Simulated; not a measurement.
# From contact to tunnelling in a linear Rb chain, part 2 of 4

Aim: how does the conductance of a linear Rb chain fall as one bond is opened?

DFT PBE, plane waves, PAW; relaxation of a chain's period (the session's first sound run).

So far. Step 2 (The relaxed wire): The cell's length comes to 4.547 Å with no moment.

## 3. The perfect wire

This step: DFT PBE, plane waves, PAW; channels and complex bands of a perfect chain.

At the relaxed period the Bloch states of the perfect chain are found at each energy: those that move forward count the open channels, and those that decay describe how a disturbance dies away inside the wire itself. An energy step of 0.035 eV is under the 0.039 eV that the program asks for its thermal average at 300 K.

Contents of input.yaml:

```yaml
crystal:
  lattice:
    - [7.5, 0.0, 0.0]
    - [0.0, 7.5, 0.0]
    - [0.0, 0.0, 4.547263153]
  atoms:
    - { symbol: Rb, position: [0.5, 0.5, 0.0] }
kpoints:
  mp_grid: { grid: [1, 1, 18] }
scf:
  occupations: { method: fermi_dirac, width: 0.05 }
hamiltonian:
  xc: pbe
output:
  transmission:
    e_range: [-2, 2]
    de: 0.035
    kmesh: [1, 1]
    reduced_basis: true
    leads: [[0, 0]]
```

Launch:

```
dft run input.yaml --threads 4 --pin off --max-ram 8192MiB --backend cpu --events-out ev --progress --plain --runs-dir out
```

Numbers of over 12 decimals in the logs are rounded to 6 here.

The log of the run:

```text
[...]
Crystal: 1 atoms, lattice volume = 255.784 Å³
Basis set: ecut = 420 eV, 5039 PW (Γ)
Bands: 9, of which v1, the nominal top of the filled ones, is band 5 counted from 1 (4 counted from 0)
Symmetry: 16 space group operations
[...]
k-points: 10 of 18
[...]
SCF iter   1: F=—  HF=-3267.239814 eV  |F-HF|=—  |Δ(HF+E_count)|=         —  Δρ=1.41e-3  dr2=4.12e-2  ethr=1.77e-3  ⟨swp⟩=7.2  Hψ=730  notcnv=0
[...]
SCF iter   6: F=-3267.251277 eV  HF=-3267.251277 eV  |F-HF|=1.70e-10  |Δ(HF+E_count)|=   1.75e-8  Δρ=1.15e-6  dr2=2.55e-9  ethr=1.11e-9  ⟨swp⟩=4.8  Hψ=391  notcnv=0
SCF 1 converged in 6 iterations: F = -3267.251277 eV  dr2 = 2.55e-9
[...]
transmission: 6 of 36 steps passed
transmission: 12 of 36 steps passed
[...]
transmission: 36 of 36 steps passed
SCF converged after 6 iterations
Free energy (F): -3267.251277 eV
[...]
Internal energy: -3267.244696 eV  (E = F + TS)
E sigma→0 (E₀):  -3267.247987 eV
Entropy (-TS):   -0.006581 eV (-6.581 meV/atom)
Fermi energy:    -1.152497 eV
[...]
--- Band table (eV; the first three rows and the last of 10) ---
[...]
--- Transmission ---
  basis      : 497 plane waves across, 6 finite elements along
  points     : 1, standing for a mesh of 1 x 1
  filling    : by the input's occupations and mesh, since the crystals that have channels conduct as metals do. If one of these is a semiconductor, that mesh has misplaced its level
  energies   : 115 from -2.000000 to 1.990000 eV about the Fermi level, 0.035000 eV apart; the leads are filled to 0.000000 eV, and channels, transmission and decay are at -0.005000 eV
  crystal 0  : Rb1, at the sites [0, 0], period 4.5473 Å: whole cells are its period
    offset         : up to 0.0000 Å between an atom of the period and one for which it stands
    filled         : 5.3 meV over the level at which it is neutral
    channels       : 1.000000e0 a spin
    conductance    : 1.3774e14 S/m² at 300 K; may be off by some 0.0 % by where its bands' edges are placed, 0.0 % from the distance to neutral
```

The job ended after 8 s (4 threads of Arm Neoverse V2, shared host; peak memory 0.44 GiB; 26 s of CPU time).

Reading the cycles: dr2 is the Hartree energy of the density residual (eV), the measure of convergence; HF is the Harris–Foulkes estimate of the energy, which meets the free energy F at convergence.

This step gave:

```yaml
energy_at_zero_smearing: -3267.2480 eV
channels_at_the_energy_nearest_the_fermi_level_one_spin: 1
conductance_of_the_lead_as_this_run_defines_it: 1.0000 G₀
band_gap: 0 eV
```

Table of open channels of the lead, one spin by energy, zero at the Fermi level:

energy (eV), open channels of the lead, one spin and a bar:
```
   -0.600       0.00 
   -0.390       1.00 ##############################
   -0.215       1.00 ##############################
   -0.005       1.00 ##############################
    0.205       1.00 ##############################
    0.415       1.00 ##############################
    0.590       1.00 ##############################
    0.800       1.00 ##############################
    1.010       1.00 ##############################
    1.185       1.00 ##############################
    1.395       1.00 ##############################
    1.605       1.00 ##############################
    1.815       1.00 ##############################
```

The slowest values at each energy, most degenerate partners merged, listed up to 1.5 1/Å. Im kz of the slowest decaying states against energy, zero at the Fermi level:

| energy (eV) | decay 1 (Å⁻¹) | decay 2 (Å⁻¹) | decay 3 (Å⁻¹) | decay 4 (Å⁻¹) |
| --- | --- | --- | --- | --- |
| -2.000 | 0.499 | 0.858 | 1.00 | 1.05 |
| -1.790 | 0.466 | 0.831 | 0.987 | 1.03 |
| -1.615 | 0.435 | 0.808 | 0.973 | 1.00 |
| -1.405 | 0.393 | 0.781 | 0.956 | 0.976 |
| -1.195 | 0.344 | 0.753 | 0.938 | 0.946 |
| -0.985 | 0.283 | 0.725 | 0.916 | 0.920 |
| -0.810 | 0.217 | 0.702 | 0.890 | 0.904 |
| -0.600 | 0.0763 | 0.673 | 0.858 | 0.885 |
| -0.390 | 0.644 | 0.825 | 0.864 | 1.000 |
| -0.215 | 0.619 | 0.796 | 0.847 | 0.974 |
| -0.005 | 0.589 | 0.759 | 0.825 | 0.942 |
| 0.205 | 0.557 | 0.721 | 0.802 | 0.909 |
| 0.415 | 0.524 | 0.681 | 0.778 | 0.874 |
| 0.590 | 0.496 | 0.645 | 0.757 | 0.844 |
| 0.800 | 0.459 | 0.599 | 0.731 | 0.805 |
| 1.010 | 0.419 | 0.549 | 0.703 | 0.764 |
| 1.185 | 0.383 | 0.504 | 0.678 | 0.727 |
| 1.395 | 0.335 | 0.443 | 0.645 | 0.678 |
| 1.605 | 0.277 | 0.372 | 0.610 | 0.623 |
| 1.815 | 0.202 | 0.283 | 0.559 | 0.569 |

By hand: the program gives 1.3774 × 10^14 S/m² over the cell's cross-section of 56.25 Å² = 5.625 × 10^-19 m², so one cell conducts 7.748 × 10^-5 S. Divided by G0 = 2e²/h = 7.748 × 10^-5 S this is 1.000 G0, a resistance of 12.9 kΩ.

At the computed energy nearest the Fermi level there are 1 channel a spin, and the thermal average gives 1.000 G₀.

## 4. Transmission, stretch of the bond -0.2 Å

This step: DFT PBE, plane waves, PAW; transmission of a junction in a chain.

System of this step: linear Rb chain. The cell holds 12 atoms: 12 Rb. Cell: a = 7.500 Å, b = 7.500 Å, c = 54.367 Å, α = 90.0°, β = 90.0°, γ = 90.0°. Vacuum lies along a and b. The structure's axis is c.

The cell is now read as a scatterer between two semi-infinite leads, named by two sites one period apart. The scattering states in its self-consistent potential are matched to the leads' states at each energy. One point across is taken, as for a wire in vacuum.

Contents of input.yaml:

```yaml
crystal:
  lattice:
    - [7.5, 0.0, 0.0]
    - [0.0, 7.5, 0.0]
    - [0.0, 0.0, 54.3671578366]
  atoms:
    - { symbol: Rb, position: [0.5, 0.5, 0.0] }
    - { symbol: Rb, position: [0.5, 0.5, 0.083639891] }
    - { symbol: Rb, position: [0.5, 0.5, 0.167279782] }
    - { symbol: Rb, position: [0.5, 0.5, 0.250919673] }
    - { symbol: Rb, position: [0.5, 0.5, 0.334559564] }
    - { symbol: Rb, position: [0.5, 0.5, 0.418199455] }
    - { symbol: Rb, position: [0.5, 0.5, 0.498160654] }
    - { symbol: Rb, position: [0.5, 0.5, 0.581800545] }
    - { symbol: Rb, position: [0.5, 0.5, 0.665440436] }
    - { symbol: Rb, position: [0.5, 0.5, 0.749080327] }
    - { symbol: Rb, position: [0.5, 0.5, 0.832720218] }
    - { symbol: Rb, position: [0.5, 0.5, 0.916360109] }
kpoints:
  mp_grid: { grid: [1, 1, 3] }
scf:
  occupations: { method: fermi_dirac, width: 0.05 }
hamiltonian:
  xc: pbe
output:
  transmission:
    e_range: [-2, 2]
    de: 0.035
    kmesh: [1, 1]
    reduced_basis: true
    leads: [[11, 0]]
  dos: { projected: true, e_range: [-4, 3] }
  write_potential: true
  write_density: true
  volumetric_format: npy
```

The log of the run:

```text
[...]
Crystal: 12 atoms, lattice volume = 3058.153 Å³
Basis set: ecut = 420 eV, 59861 PW (Γ)
Bands: 66, of which v1, the nominal top of the filled ones, is band 54 counted from 1 (53 counted from 0)
Symmetry: 16 space group operations
[...]
k-points: 2 of 3
[...]
SCF iter   1: F=—  HF=-39206.882616 eV  |F-HF|=—  |Δ(HF+E_count)|=         —  Δρ=1.17e-3  dr2=3.73e-1  ethr=1.77e-3  ⟨swp⟩=14.5  Hψ=598  notcnv=0
[...]
SCF iter   8: F=-39207.005284 eV  HF=-39207.005284 eV  |F-HF|=1.64e-8  |Δ(HF+E_count)|=   2.15e-7  Δρ=1.04e-6  dr2=4.49e-8  ethr=9.26e-11  ⟨swp⟩=40.0  Hψ=646  notcnv=0
SCF 1 converged in 8 iterations: F = -39207.005284 eV  dr2 = 4.49e-8
[...]
transmission: 68 of 408 steps passed
transmission: 136 of 408 steps passed
[...]
transmission: 408 of 408 steps passed
SCF converged after 8 iterations
Free energy (F): -39207.005284 eV
[...]
Internal energy: -39206.913282 eV  (E = F + TS)
E sigma→0 (E₀):  -39206.959283 eV
Entropy (-TS):   -0.092002 eV (-7.667 meV/atom)
Fermi energy:    -1.149035 eV
[...]
--- Band table (eV) ---
  k-point 0: bands = [... 50 lower, -1.6513, -1.4654, -1.4583, -1.1548, -1.1495, -0.7448, -0.7388, -0.2483, ... 8 higher]
  k-point 1: bands = [... 50 lower, -1.6049, -1.5399, -1.3708, -1.2673, -1.0259, -0.8888, -0.5853, -0.4198, ... 8 higher]
--- Transmission ---
  basis      : 497 plane waves across, 68 finite elements along
  points     : 1, standing for a mesh of 1 x 1
[...]
crystal 0  : Rb1, at the sites [11, 0], period 4.5473 Å, over 54.57 Å; its Hamiltonian steps by up to 0.3 meV
[...]
filled         : 2.4 meV over the level at which it is neutral
    channels       : 1.000000e0 a spin
[...]
junction   : crystal 0 to crystal 0, -2.27 to 47.55 Å
    transmission   : 9.978860e-1 a spin
    error estimate : 2.736940e-4 a spin from the reduction of the transverse basis, at the most 1.128388e-3 at -0.565000 eV
    conductance    : 1.3745e14 S/m² at 300 K (1.3745e14 on every other energy)
    error estimate : 0.0 % from the energy spacing and 0.0 % from band edges of the leads and from resonances (wavevectors taken as independent; lower de), 0.0 % from the reduction of the transverse basis, 0.0 % from the steps of its leads' Hamiltonians or their offsets (lay more layers), 0.0 % from the distance to neutral
    resistance     : 1.5866e-5 Ω µm² beyond half of each lead's own
```

Run time: 38 s. Hardware: 4 threads; peak memory 2.6 GiB; 2.2 min of CPU time.

This step gave:

- energy at zero smearing: -39206.9593 eV
- transmission at the energy nearest the Fermi level, one spin: 0.9979
- step of the lead's Hamiltonian: 0.3 meV
- conductance of the junction: 0.9979 G₀

Table of transmission, one spin by energy, zero at the Fermi level:

energy (eV), transmission, one spin and a bar:
```
    -2.00      0.000 
    -1.90      0.000 
    -1.79      0.000 
    -1.69      0.000 
    -1.58      0.000 
    -1.48      0.000 
    -1.37      0.000 
    -1.23      0.000 
    -1.12      0.000 
    -1.02      0.000 
    -0.92      0.000 
    -0.81      0.000 
    -0.70      0.000 
    -0.60      0.000 
    -0.49      0.963 #############################
    -0.39      0.987 ##############################
    -0.28      0.993 ##############################
    -0.18      0.996 ##############################
    -0.07      0.998 ##############################
    -0.01      0.998 ##############################
     0.07      0.998 ##############################
     0.17      0.998 ##############################
     0.28      0.998 ##############################
     0.38      0.998 ##############################
     0.48      0.999 ##############################
     0.59      0.999 ##############################
     0.69      0.999 ##############################
     0.80      0.999 ##############################
     0.91      0.999 ##############################
     1.01      0.999 ##############################
     1.08      0.999 ##############################
     1.11      0.999 ##############################
     1.22      0.999 ##############################
     1.36      0.998 ##############################
     1.47      0.000 
     1.57      0.999 ##############################
     1.68      1.000 ##############################
     1.78      1.000 ##############################
     1.89      1.000 ##############################
     1.99      1.000 ##############################
```

The open channels of the lead, one spin by energy, zero at the Fermi level:

| energy (eV) | open channels of the lead, one spin |
| --- | --- |
| -0.600 | 0 |
| -0.495 | 1 |
| -0.390 | 1 |
| -0.285 | 1 |
| -0.215 | 1 |
| -0.110 | 1 |
| -0.005 | 1 |
| 0.100 | 1 |
| 0.205 | 1 |
| 0.310 | 1 |
| 0.415 | 1 |
| 0.485 | 1 |
| 0.590 | 1 |
| 0.695 | 1 |
| 0.800 | 1 |
| 0.905 | 1 |
| 1.010 | 1 |
| 1.115 | 1 |
| 1.185 | 1 |
| 1.290 | 1 |
| 1.395 | 1 |
| 1.500 | 1 |
| 1.605 | 1 |
| 1.710 | 1 |
| 1.815 | 1 |
| 1.885 | 1 |

Projected DOS an atom over height of the atomic layer and energy from the Fermi level. Layers: Rb Rb Rb Rb Rb Rb Rb Rb Rb Rb Rb Rb (hydrogen named only where alone); broadened by a Gaussian of 0.15 eV, since few k-points sample the long cell.

Ten even steps from '_' (0.00 states/eV) to '@' (1.61 states/eV), each cell a mean:
```
::::::::::::::::::::::::
::::::::::::::::::::::::
------------------------
------------------------
========================
++++++++++====++++++++++
********##****##********
@@@@@@@@@@@@@@@@@@@@@@@@
**********####**********
__________....__________
________________________
________________________
________________________
________________________
________________________
________________________
________________________
________________________
________________________
________________________
________________________
________________________
```
Columns: height of the atomic layer (Å) from 0 to 49.8; rows upwards: energy from the Fermi level (eV) from -3.98 to 1.47.

By hand: the program gives 1.3745 × 10^14 S/m² over the cell's cross-section of 56.25 Å² = 5.625 × 10^-19 m², so one cell conducts 7.732 × 10^-5 S. Divided by G0 = 2e²/h = 7.748 × 10^-5 S this is 0.998 G0, a resistance of 12.9 kΩ.

The conductance is 0.998 G₀, with 1 channel a spin open in the lead. The lead's Hamiltonian steps by 0.3 meV, which the program lets pass, though it counts in the error estimate.

## 5. Transmission, stretch of the bond 0.3 Å

The bond is now opened by 0.3 Å, the other bonds kept.

The cell differs from the one that the last finished run ended in (c 54.367 → 54.867 Å).

input.yaml, the sections that differ from step 4:

```yaml
crystal:
  lattice:
    - [7.5, 0.0, 0.0]
    - [0.0, 7.5, 0.0]
    - [0.0, 0.0, 54.8671578366]
  atoms:
    - { symbol: Rb, position: [0.5, 0.5, 0.0] }
    - { symbol: Rb, position: [0.5, 0.5, 0.082877687] }
    - { symbol: Rb, position: [0.5, 0.5, 0.165755375] }
    - { symbol: Rb, position: [0.5, 0.5, 0.248633062] }
    - { symbol: Rb, position: [0.5, 0.5, 0.331510749] }
    - { symbol: Rb, position: [0.5, 0.5, 0.414388437] }
    - { symbol: Rb, position: [0.5, 0.5, 0.502733876] }
    - { symbol: Rb, position: [0.5, 0.5, 0.585611563] }
    - { symbol: Rb, position: [0.5, 0.5, 0.668489251] }
    - { symbol: Rb, position: [0.5, 0.5, 0.751366938] }
    - { symbol: Rb, position: [0.5, 0.5, 0.834244625] }
    - { symbol: Rb, position: [0.5, 0.5, 0.917122313] }
# kpoints, scf, hamiltonian, output: as in step 4
```

The log of the run:

```text
[...]
Crystal: 12 atoms, lattice volume = 3086.278 Å³
Basis set: ecut = 420 eV, 60415 PW (Γ)
Bands: 66, of which v1, the nominal top of the filled ones, is band 54 counted from 1 (53 counted from 0)
Symmetry: 16 space group operations
[...]
k-points: 2 of 3
[...]
SCF iter   1: F=—  HF=-39206.872489 eV  |F-HF|=—  |Δ(HF+E_count)|=         —  Δρ=1.20e-3  dr2=3.65e-1  ethr=1.77e-3  ⟨swp⟩=16.5  Hψ=705  notcnv=0
[...]
SCF iter   8: F=-39207.002965 eV  HF=-39207.002965 eV  |F-HF|=3.17e-8  |Δ(HF+E_count)|=   1.21e-7  Δρ=9.85e-7  dr2=7.34e-8  ethr=9.26e-11  ⟨swp⟩=55.0  Hψ=679  notcnv=0
SCF 1 converged in 8 iterations: F = -39207.002965 eV  dr2 = 7.34e-8
[...]
transmission: 68 of 408 steps passed
transmission: 136 of 408 steps passed
[...]
transmission: 408 of 408 steps passed
SCF converged after 8 iterations
Free energy (F): -39207.002965 eV
[...]
Internal energy: -39206.909110 eV  (E = F + TS)
E sigma→0 (E₀):  -39206.956038 eV
Entropy (-TS):   -0.093855 eV (-7.821 meV/atom)
Fermi energy:    -1.164485 eV
[...]
--- Band table (eV) ---
  k-point 0: bands = [... 50 lower, -1.6546, -1.4767, -1.4655, -1.1722, -1.1634, -0.7702, -0.7598, -0.2818, ... 8 higher]
  k-point 1: bands = [... 50 lower, -1.6114, -1.5473, -1.3820, -1.2805, -1.0440, -0.9092, -0.6113, -0.4486, ... 8 higher]
--- Transmission ---
  basis      : 497 plane waves across, 68 finite elements along
  points     : 1, standing for a mesh of 1 x 1
[...]
filled         : 2.3 meV over the level at which it is neutral
    channels       : 1.000000e0 a spin
[...]
junction   : crystal 0 to crystal 0, -2.27 to 48.05 Å
    transmission   : 9.939542e-1 a spin
[...]
conductance    : 1.3689e14 S/m² at 300 K (1.3688e14 on every other energy)
[...]
resistance     : 4.5604e-5 Ω µm² beyond half of each lead's own
```

Elapsed: 38 s, on 4 threads; peak memory 2.6 GiB.

This step gave:

| Item | Value |
| --- | --- |
| energy at zero smearing | -39206.9560 eV |
| transmission at the energy nearest the Fermi level, one spin | 0.9940 |
| step of the lead's Hamiltonian | 0.4 meV |
| conductance of the junction | 0.9938 G₀ |

Transmission, one spin against energy, zero at the Fermi level:

energy (eV), transmission, one spin and a bar:
```
    -2.00      0.000 
    -1.90      0.000 
    -1.79      0.000 
    -1.69      0.000 
    -1.58      0.000 
    -1.48      0.000 
    -1.37      0.000 
    -1.23      0.000 
    -1.12      0.000 
    -1.02      0.000 
    -0.92      0.000 
    -0.81      0.000 
    -0.70      0.000 
    -0.60      0.000 
    -0.49      0.907 ###########################
    -0.39      0.967 #############################
    -0.28      0.982 #############################
    -0.18      0.989 ##############################
    -0.07      0.993 ##############################
    -0.01      0.994 ##############################
     0.07      0.994 ##############################
     0.17      0.993 ##############################
     0.28      0.993 ##############################
     0.38      0.994 ##############################
     0.48      0.996 ##############################
     0.59      0.996 ##############################
     0.69      0.997 ##############################
     0.80      0.997 ##############################
     0.91      0.998 ##############################
     1.01      0.998 ##############################
     1.08      0.998 ##############################
     1.11      0.998 ##############################
     1.22      0.998 ##############################
     1.36      0.995 ##############################
     1.47      0.000 
     1.57      0.998 ##############################
     1.68      1.000 ##############################
     1.78      1.000 ##############################
     1.89      1.000 ##############################
     1.99      1.000 ##############################
```

Projected DOS an atom over height of the atomic layer and energy from the Fermi level. Layers: Rb Rb Rb Rb Rb Rb Rb Rb Rb Rb Rb Rb (hydrogen named only where alone); broadened by a Gaussian of 0.15 eV, since few k-points sample the long cell.

Values in states/eV, 22 rows by 12 columns, each cell a mean:
```
0.36 0.35 0.35 0.34 0.32 0.32 0.34 0.35 0.35 0.36 0.36 0.36
0.44 0.45 0.46 0.45 0.41 0.41 0.45 0.46 0.45 0.44 0.43 0.43
0.53 0.53 0.54 0.57 0.53 0.53 0.57 0.54 0.53 0.53 0.54 0.54
0.63 0.59 0.58 0.64 0.62 0.62 0.64 0.58 0.59 0.63 0.61 0.61
0.71 0.75 0.70 0.72 0.76 0.76 0.72 0.70 0.75 0.71 0.72 0.72
0.82 0.82 0.86 0.77 0.91 0.91 0.77 0.86 0.82 0.82 0.83 0.83
1.08 1.09 1.10 1.04 1.24 1.24 1.04 1.10 1.09 1.08 1.10 1.10
1.56 1.54 1.53 1.66 1.63 1.63 1.66 1.53 1.54 1.56 1.56 1.56
1.11 1.11 1.12 1.08 0.92 0.92 1.08 1.12 1.11 1.11 1.09 1.09
0.15 0.15 0.15 0.13 0.10 0.10 0.13 0.15 0.15 0.15 0.15 0.15
0.00 0.00 0.00 0.00 0.00 0.00 0.00 0.00 0.00 0.00 0.00 0.00
0.00 0.00 0.00 0.00 0.00 0.00 0.00 0.00 0.00 0.00 0.00 0.00
0.00 0.00 0.00 0.00 0.00 0.00 0.00 0.00 0.00 0.00 0.00 0.00
0.00 0.00 0.00 0.00 0.00 0.00 0.00 0.00 0.00 0.00 0.00 0.00
0.00 0.00 0.00 0.00 0.00 0.00 0.00 0.00 0.00 0.00 0.00 0.00
0.00 0.00 0.00 0.00 0.00 0.00 0.00 0.00 0.00 0.00 0.00 0.00
0.00 0.00 0.00 0.00 0.00 0.00 0.00 0.00 0.00 0.00 0.00 0.00
0.00 0.00 0.00 0.00 0.00 0.00 0.00 0.00 0.00 0.00 0.00 0.00
0.00 0.00 0.00 0.00 0.00 0.00 0.00 0.00 0.00 0.00 0.00 0.00
0.00 0.00 0.00 0.00 0.00 0.00 0.00 0.00 0.00 0.00 0.00 0.00
0.00 0.00 0.00 0.00 0.00 0.00 0.00 0.00 0.00 0.00 0.00 0.00
0.00 0.00 0.00 0.00 0.00 0.00 0.00 0.00 0.00 0.00 0.00 0.00
```
Columns: height of the atomic layer (Å) from 4.55 to 54.9; rows upwards: energy from the Fermi level (eV) from -3.98 to 1.47.

The conductance is 0.994 G₀, with 1 channel a spin open in the lead. The conductance is 1.00 times that of the last run that gave one. The lead's Hamiltonian steps by 0.4 meV, which the program lets pass, though it counts in the error estimate.

(Continued in part 3 of 4.)

[Logs are printed without paths, hosts, clocks, repeated set-up lines and the standing remarks that a program may print on its own settings, such as how far it seeks lower states.]

[Hosts, paths, dates, database ids (printed as entryN), source tags and the programs' standing remarks are cut or masked in the printed files.]
